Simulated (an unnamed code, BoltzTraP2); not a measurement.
# Band extrema and thermoelectric coefficients of Li3TeCl (invented, started as antiperovskite), part 2 of 4

Wanted: the gap, valleys, effective masses and constant-relaxation-time transport of Li3TeCl (invented, started as antiperovskite).

unnamed code; DFT PBEsol, scalar-relativistic, plane waves, PAW.

So far, gap on the ground-state mesh (eV): step 2 (a first look on a coarse mesh) 2.51; step 3 (relaxation, k-mesh 4×4×4) 3.36; step 5 (tight relaxation) 3.36. The relaxed cell has a = 5.134 Å (conventional setting).

### 6. Bands over the whole zone

A mesh of 10×10×10 points at fixed density shows where the extrema lie and feeds the interpolation.

File input.yaml:

```yaml
crystal:
  lattice:
    - [5.134346105, 0.0, 0.0]
    - [0.0, 5.134346105, 0.0]
    - [0.0, 0.0, 5.134346105]
  atoms:
    - { symbol: Cl, position: [0.0, 0.0, 0.0] }
    - { symbol: Te, position: [0.5, 0.5, 0.5] }
    - { symbol: Li, position: [0.5, 0.5, 0.0] }
    - { symbol: Li, position: [0.5, 0.0, 0.5] }
    - { symbol: Li, position: [0.0, 0.5, 0.5] }
kpoints:
  mp_grid: { grid: [6, 6, 6] }
  band_path:
    path:
      - [[0.0, 0.0, 0.0], [0.0, 0.5, 0.0], [0.5, 0.5, 0.0], [0.0, 0.0, 0.0], [0.5, 0.5, 0.5], [0.0, 0.5, 0.0]]
      - [[0.5, 0.5, 0.5], [0.5, 0.5, 0.0]]
    npoints: 8
hamiltonian:
  xc: pbesol
scf:
  occupations: { method: gaussian, width: 0.01 }
  n_extra_bands: 11
output:
  eigenvalues: true
  boltztrap: { nscf_kmesh: [10, 10, 10] }
checkpoint:
  read: start.run
  write: ck
  compress: false
  write_wavefunctions: false
  write_every: 100000
```

Command:

```
$ dft run input.yaml --threads 4 --pin off --max-ram 9216MiB --backend cpu --events-out ev --progress --plain --runs-dir out
```

Numbers of over 12 decimals in the logs are rounded to 6 here.

The program printed:

```text
Warning: checkpoint.read: basis.xc_grid differs: saved 2, current 1 (points along each axis for each point of the dense box; where the key is left out runs that use forces, runs that use the stress, dielectric runs by a finite field, finite-displacement phonons, runs of phonons.displacement_patterns under a GGA or a meta-GGA, phonons by method: dfpt, dielectric runs by the response, runs on support functions, runs on [...]
[...]
Crystal: 5 atoms, lattice volume = 135.349 Å³
Basis set: ecut = 420 eV, 2601 PW (Γ)
Bands: 27, of which v1, the nominal top of the filled ones, is band 16 counted from 1 (15 counted from 0)
Symmetry: 48 space group operations
[...]
k-points: 20 of 216
[...]
SCF iter   3: F=-8576.206819 eV  HF=-8576.206819 eV  |F-HF|=2.24e-10  |Δ(HF+E_count)|=  2.96e-10  Δρ=5.60e-7  dr2=1.98e-10  ethr=1.86e-12  ⟨swp⟩=1.0  Hψ=1182  notcnv=0
SCF 1 converged in 3 iterations: F = -8576.206819 eV  dr2 = 1.98e-10
[...]
NSCF: frozen V_eff on 50 k-points
[...]
SCF converged after 3 iterations
Free energy (F): -8576.206819 eV
[...]
Internal energy: -8576.206819 eV  (E = F + TS)
E sigma→0 (E₀):  -8576.206819 eV
Fermi energy:    2.441381 eV
[...]
--- Band table (eV; the first three rows and the last of 20) ---
  k-point 0: bands = [... 12 lower, -0.5720, 0.5444, 0.5444, 0.5444, 4.1210, 6.0662, 6.0662, 9.0787, ... 7 higher]
  k-point 1: bands = [... 12 lower, -0.4973, 0.3616, 0.4794, 0.4794, 4.5216, 6.1647, 6.2667, 7.9750, ... 7 higher]
  k-point 2: bands = [... 12 lower, -0.2947, 0.0135, 0.2943, 0.2943, 5.4420, 6.4485, 6.6441, 7.2732, ... 7 higher]
  k-point 19: bands = [... 12 lower, -0.2512, -0.0614, -0.0614, -0.0614, 5.4972, 5.4972, 5.4972, 8.6969, ... 7 higher]
```

Elapsed: 1.2 s, on 4 threads of AMD EPYC 9R45, shared host; peak memory 0.49 GiB; 4.2 s of CPU time.

This step gave:

* free energy: -8576.2068 eV
* energy per atom: -1715.2414 eV

The electronic bands at the labelled points (eV, zero at the Fermi level of the run; v1 is the highest filled band, c1 the lowest empty one):

```
    point     v4     v3     v2     v1    c1    c2    c3    c4
        Γ  -3.01  -1.90  -1.90  -1.90  1.68  3.62  3.62  6.64
  halfway  -2.85  -2.25  -2.04  -2.04  2.51  3.84  4.03  5.12
        X  -2.53  -2.53  -2.35  -2.35  3.70  4.23  4.30  4.60
  halfway  -2.46  -2.32  -1.98  -1.95  2.56  3.88  4.29  4.70
        M  -2.39  -2.29  -1.68  -1.68  1.79  3.87  4.02  4.02
  halfway  -2.71  -2.40  -2.12  -1.80  2.71  3.65  4.37  4.70
        Γ  -3.01  -1.90  -1.90  -1.90  1.68  3.62  3.62  6.64
  halfway  -2.97  -2.08  -2.01  -2.01  2.98  3.65  3.65  4.35
        R  -2.69  -2.50  -2.50  -2.50  3.06  3.06  3.06  6.26
  halfway  -2.52  -2.51  -1.91  -1.89  2.67  3.28  3.81  4.44
        X  -2.53  -2.53  -2.35  -2.35  3.70  4.23  4.30  4.60
jump to R  -2.69  -2.50  -2.50  -2.50  3.06  3.06  3.06  6.26
  halfway  -2.50  -2.45  -1.96  -1.96  2.38  3.38  3.38  4.67
        M  -2.39  -2.29  -1.68  -1.68  1.79  3.87  4.02  4.02
```

On this path the gap is indirect, 3.36 eV, with the valence top at M and the conduction bottom at Γ. The least direct gap is 3.47 eV.

### 7. Curvature at the band edges

The curvature is taken from levels at small steps around each extremum, in 13 directions and at two step lengths.

input.yaml, the sections that differ from step 6:

```yaml
kpoints:
  mp_grid: { grid: [6, 6, 6] }
output:
  eigenvalues: true
  eigenstates:
    kpoints:
      - [0.0, 0.0, 0.0]
      - [0.006537252, 0.0, 0.0]
      - [0.0, 0.006537252, 0.0]
      - [0.0, 0.0, 0.006537252]
      - [0.004622536, 0.004622536, 0.0]
      - [0.004622536, -0.004622536, 0.0]
      - [0.004622536, 0.0, 0.004622536]
      - [0.004622536, 0.0, -0.004622536]
      [... 151 more points cut here ...]
# crystal, hamiltonian, scf, checkpoint: as in step 6
```

The program printed:

```text
[...]
Crystal: 5 atoms, lattice volume = 135.349 Å³
Basis set: ecut = 420 eV, 2601 PW (Γ)
Bands: 27, of which v1, the nominal top of the filled ones, is band 16 counted from 1 (15 counted from 0)
Symmetry: 48 space group operations
[...]
k-points: 20 of 216
[...]
SCF iter   3: F=-8576.206819 eV  HF=-8576.206819 eV  |F-HF|=2.24e-10  |Δ(HF+E_count)|=  2.96e-10  Δρ=5.60e-7  dr2=1.98e-10  ethr=1.86e-12  ⟨swp⟩=1.0  Hψ=1182  notcnv=0
SCF 1 converged in 3 iterations: F = -8576.206819 eV  dr2 = 1.98e-10
[...]
SCF converged after 3 iterations
Free energy (F): -8576.206819 eV
[...]
Internal energy: -8576.206819 eV  (E = F + TS)
E sigma→0 (E₀):  -8576.206819 eV
Fermi energy:    2.441381 eV
[...]
--- Band table (eV; the first three rows and the last of 20) ---
  k-point 0: bands = [... 12 lower, -0.5720, 0.5444, 0.5444, 0.5444, 4.1210, 6.0662, 6.0662, 9.0787, ... 7 higher]
  k-point 1: bands = [... 12 lower, -0.4973, 0.3616, 0.4794, 0.4794, 4.5216, 6.1647, 6.2667, 7.9750, ... 7 higher]
  k-point 2: bands = [... 12 lower, -0.2947, 0.0135, 0.2943, 0.2943, 5.4420, 6.4485, 6.6441, 7.2732, ... 7 higher]
  k-point 19: bands = [... 12 lower, -0.2512, -0.0614, -0.0614, -0.0614, 5.4972, 5.4972, 5.4972, 8.6969, ... 7 higher]
```

Elapsed: 1.9 s, on 4 threads; peak memory 0.61 GiB.

Numbers from this step:

| Item | Value |
| --- | --- |
| gap | 3.359 eV |
| least direct gap at the extrema | 3.466 eV |

Principal masses from central differences at 0.008 and 0.03 1/Å; none where several bands meet, where no mass tensor could be fitted or where the gap at the point is too small for a parabola. Band extrema:

```
      band  point  k1    k2    k3  valleys in the zone  degeneracy  E - E_VBM (eV)  direct gap there (eV)  m1 (m_e)  m2 (m_e)  m3 (m_e)  DOS mass of one valley (m_e)  conductivity mass (m_e)  non-parabolicity (1/eV)
conduction      Γ   0     0     0                    1           1           3.359                  3.577     0.366     0.366     0.366                         0.366                    0.366                        -
conduction      M   0  -0.5  -0.5                    3           1           3.466                  3.466     0.415     0.415     0.505                         0.443                    0.441                        -
   valence      M   0  -0.5  -0.5                    3           2               0                  3.466         -         -         -                             -                        -                        -
```

Cartesian directions of the cell. Directional masses, by row:

```
      band  point  branch from the edge  offset from the edge (eV)  m along 100 (m_e)  m along 010 (m_e)  m along 001 (m_e)  m along 110 (m_e)  m along 101 (m_e)  m along 011 (m_e)  m along 111 (m_e)
conduction      Γ                     1                          0              0.366              0.366              0.366              0.366              0.366              0.366              0.366
conduction      M                     1                          0              0.504              0.415              0.415              0.455              0.455              0.414              0.441
   valence      M                     1                          0               1.19               1.23               1.23               1.22               1.22               4.73               2.38
   valence      M                     2                          0               1.19              0.962              0.962               1.07               1.07              0.609              0.733
```

Band alignment, in eV, zero at the valence-band maximum:

```
              energy (eV)
conduction Γ         3.36
conduction M         3.47
   valence M         0.00
   valence M         0.00
```

The refined gap is 3.359 eV, within a few meV of the value on the ground-state mesh. Spin–orbit coupling is left out, and with these heavy atoms it can move the edges and change the masses.

(Continued in part 3 of 4.)

[Launcher and loader lines and one remark on files are left out of these logs.]

[Logs are printed without paths, hosts, clocks, repeated set-up lines and the standing remarks that a program may print on its own settings, such as how far it seeks lower states.]

[Hosts, paths, dates, database ids (printed as entryN), source tags and the programs' standing remarks are cut or masked in the printed files.]
